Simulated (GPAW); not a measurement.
Records of electronic-structure calculations.

```
! title: Screening of a field by NbGe2As4 monolayer
! method: GPAW, PAW setups; slab in vacuum (and 2 further levels or steps)
! program: GPAW 26.7.0
! settings of one run: mode pw, cutoff 400 eV, PBE, k mesh (9, 9), fermi-dirac smearing, smearing width 0.05 eV, nbands 200, dipole on, probe 6.8 Å, vac 9 Å, collinear spin, starting moments 0 0 0 1 0 0 0 μB
! cost: 10 runs, 3.1 h in all on 1 thread of Arm Neoverse V1, shared host (the runs of this entry)
! notes: One magnetic start was tried; another order may lie lower. The layer’s cell and atoms come from the relaxation; spin-orbit coupling and temperature are left out.
! work function, upper and lower face: 5.034 and 5.023 eV
! dipole along the normal: 9.0e-4 e Å, near the numerical noise
! induced dipole per field: 0.846 e Å per V/Å
! out-of-plane polarisability per area, α/(ε0 A): 12.5 Å
CELL_PARAMETERS angstrom
3.76104 0.00000 0.00000
-1.88052 3.25715 0.00000
0.00000 0.00000 28.24640
ATOMIC_POSITIONS crystal
As 0.00000 0.00000 0.31862
Ge 0.33333 0.66667 0.35952
As 0.33333 0.66667 0.44708
Nb 0.00000 0.00000 0.50000
As 0.33333 0.66667 0.55292
Ge 0.33333 0.66667 0.64048
As 0.00000 0.00000 0.68137
```

[Logs are printed without paths, hosts, clocks, repeated set-up lines and the standing remarks that a program may print on its own settings, such as how far it seeks lower states.]

[Hosts, paths, dates, database ids (printed as entryN), source tags and the programs' standing remarks are cut or masked in the printed files.]
